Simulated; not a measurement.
## How many bands does the GW gap of GaAs (4H polytype) (P6_3mc) need?

Aim: see how the G0W0 gap of GaAs (4H polytype) (P6_3mc) on PBEsol moves with empty bands and screening cutoff, and what each rung costs.

Method: G0W0 on PBEsol, plane waves, PAW; PAW set soft_1.

Most raw output is cut from this account.

### 1. Starting point

The structure is hexagonal, space group P6_3mc (No. 186). Conventional cell: a = 3.996 Å, b = 3.996 Å, c = 13.093 Å, α = 90.00°, β = 90.00°, γ = 120.00°. Ga has 4 As at 2.45 Å nearest. Nearest to Ga lie 4 As at 2.45 to 2.46 Å. Nearest to As lie 4 Ga at 2.45 Å. Nearest to As lie 4 Ga at 2.45 to 2.46 Å. Farther neighbours are not listed.

The structure was relaxed with PBEsol. This is not the form that GaAs usually takes at ambient conditions. The runs that relaxed it are not among those shown.

### 2. 88 empty bands, screening to 36 eV

Now the one-shot GW correction: screening in the RPA, then the self-energy of the levels asked for. This step takes PAW set soft_1 files.

File input.yaml:

```yaml
crystal:
  lattice:
    - [3.9962242475, 0.0, 0.0]
    - [-1.9981121237, 3.4608317175, 0.0]
    - [0.0, 0.0, 13.0929562395]
  atoms:
    - { symbol: Ga, position: [0.0, 0.0, 0.0003025192] }
    - { symbol: Ga, position: [0.3333333333, 0.6666666667, 0.249807979] }
    - { symbol: Ga, position: [0.0, 0.0, 0.5003025192] }
    - { symbol: Ga, position: [0.6666666667, 0.3333333333, 0.749807979] }
    - { symbol: As, position: [0.0, 0.0, 0.1870754393] }
    - { symbol: As, position: [0.3333333333, 0.6666666667, 0.4378140625] }
    - { symbol: As, position: [0.0, 0.0, 0.6870754393] }
    - { symbol: As, position: [0.6666666667, 0.3333333333, 0.9378140625] }
kpoints:
  mp_grid: { grid: [6, 6, 2] }
hamiltonian:
  xc: pbesol
  pseudopotentials: { kind: paw, paw: { folder: soft_1 }, xc_functional: pbe }
scf:
  occupations: { method: fixed }
gw:
  n_empty_bands: 88
  ecut_chi: 36
  qp_bands: [v2, c2]
  qp_kpoints: band_edges
  screening: { model: contour_deformation }
```

Command:

```console
dft run input.yaml --threads 8 --pin off --max-ram 17510MiB --backend cpu --events-out ev --progress --plain --runs-dir out
```

Run time: 46 s. Hardware: 8 threads of Arm Neoverse V2, shared host; peak memory 1.5 GiB.

This step gave:

```
bands summed                                 : 144
RPA ε∞ on this mesh (eigenvalues)            : 39.77, 56.37, 56.37
plane waves in the screening matrix          : 79
q-points in the mesh                         : 72
G0W0 gap on the mesh                         : 1.370 eV
k of the valence top                         : 0, 0, 0
k of the conduction bottom                   : 0, -0.5, 0
starting gap on the mesh                     : 0.4393 eV
Z at the valence top                         : 0.7529
Z at the conduction bottom                   : 0.7627
least direct G0W0 gap on the computed points : 1.451 eV
```

The gap on the mesh goes from 0.44 eV to 1.37 eV, a correction of +0.93 eV, though a band edge has moved to another state. The program marks an edge row as in doubt.

### 3. 251 empty bands, screening to 72 eV

Another rung: the empty bands reach about as high as the screening cutoff, so the two stay in balance.

Changes to input.yaml since step 2:

```diff
@@ -22,4 +22,4 @@
 gw:
-  n_empty_bands: 88
-  ecut_chi: 36
+  n_empty_bands: 251
+  ecut_chi: 72
   qp_bands: [v2, c2]
```

The job ended after 2.7 min (8 threads; peak memory 3.4 GiB).

Numbers from this step:

| Item | Value |
| --- | --- |
| bands summed | 307 |
| RPA ε∞ on this mesh (eigenvalues) | 38.87, 54.74, 54.74 |
| plane waves in the screening matrix | 253 |
| q-points in the mesh | 72 |
| G0W0 gap on the mesh | 1.264 eV |
| k of the valence top | 0, 0, 0 |
| k of the conduction bottom | 0, 0, 0 |
| starting gap on the mesh | 0.4393 eV |
| Z at the valence top | 0.7457 |
| Z at the conduction bottom | 0.7571 |
| least direct G0W0 gap on the computed points | 1.264 eV |

Against the run with 6×6×2 mesh, 88 empty bands, screening to 36 eV, PAW set soft_1 files, the gap moves by −0.11 eV.

### 4. 540 empty bands, screening to 120 eV

Changes to input.yaml since step 3:

```diff
@@ -22,4 +22,4 @@
 gw:
-  n_empty_bands: 251
-  ecut_chi: 72
+  n_empty_bands: 540
+  ecut_chi: 120.0
   qp_bands: [v2, c2]
```

Elapsed: 16 min, on 8 threads; peak memory 8.5 GiB; 2 h of CPU time.

This step gave:

```yaml
bands_summed: 596
rpa_eps_infinity_on_this_mesh_eigenvalues: 38.91, 54.79, 54.79
plane_waves_in_the_screening_matrix: 563
g0w0_gap_on_the_mesh: 1.228 eV
k_of_the_valence_top: 0, 0, 0
k_of_the_conduction_bottom: 0, 0, 0
starting_gap_on_the_mesh: 0.4393 eV
least_direct_g0w0_gap_on_the_computed_points: 1.228 eV
```

Against the run with 6×6×2 mesh, 251 empty bands, screening to 72 eV, PAW set soft_1 files, the gap moves by −0.04 eV.

### 5. Side by side

Times are wall times on 8 threads of Arm Neoverse V2, shared host, good to a factor of about two.

```csv
mesh,files,frequency,bands summed,cutoff (eV),start (eV),G0W0 (eV),time,host memory (GiB)
6×6×2,PAW set soft_1,contour deformation,144,36,0.439,1.370,46 s,1.5
6×6×2,PAW set soft_1,contour deformation,307,72,0.439,1.264,2.7 min,3.4
6×6×2,PAW set soft_1,contour deformation,596,120,0.439,1.228,16 min,8.5
```

How the two edges are built up, in eV (the quasiparticle level is the starting level plus Σx plus Σc less Vxc):

```csv
run,edge,start,Σx,Σc,Vxc,Z,QP
144 bands,valence top,7.81,-16.82,1.65,-15.43,0.75,8.08
144 bands,conduction bottom,8.80,-9.26,-3.19,-13.10,0.76,9.45
307 bands,valence top,7.81,-16.82,1.22,-15.43,0.75,7.65
307 bands,conduction bottom,8.25,-12.20,-3.38,-16.24,0.76,8.91
596 bands,valence top,7.81,-16.82,1.00,-15.43,0.74,7.43
596 bands,conduction bottom,8.25,-12.20,-3.63,-16.24,0.76,8.66
```

 Where G0W0 reorders the edges (144 bands), the two states listed lie further apart at the start than the starting gap.

### 6. What came out

- 144 bands, 36 eV: 1.370 eV
- 307 bands, 72 eV: 1.264 eV
- 596 bands, 120 eV: 1.228 eV
- mesh and start: 6×6×2, PBEsol

In words: From 144 to 596 bands the gap moves by −0.14 eV while the time grows 21-fold. The 6×6×2 mesh is coarse for this cell (its supercell is 24 Å along the shortest edge). The RPA ε∞ on it, from the PBEsol start, is 38.91 and 54.79; such meshes misread the long-range screening, most where the gap is narrow. The RPA ε∞ on this mesh reaches over 25; with a narrow direct gap a coarse mesh can overstate it, and the correction is then too small. The many-body steps are scalar-relativistic: spin-orbit coupling is not in them.

[Paths, hosts, dates, memory and timing lines, banners, echoed tables and standing remarks are left out of the program output.]

[Logs are printed without paths, hosts, clocks, repeated set-up lines and the standing remarks that a program may print on its own settings, such as how far it seeks lower states.]

[Runs of the session that timed out or met a known fault of the program may be left out.]

[Cells called generated may have been cut or substituted from an entry of the Crystallography Open Database or the Materials Project.]

[Hosts, paths, dates, database ids (printed as entryN), source tags and the programs' standing remarks are cut or masked in the printed files.]
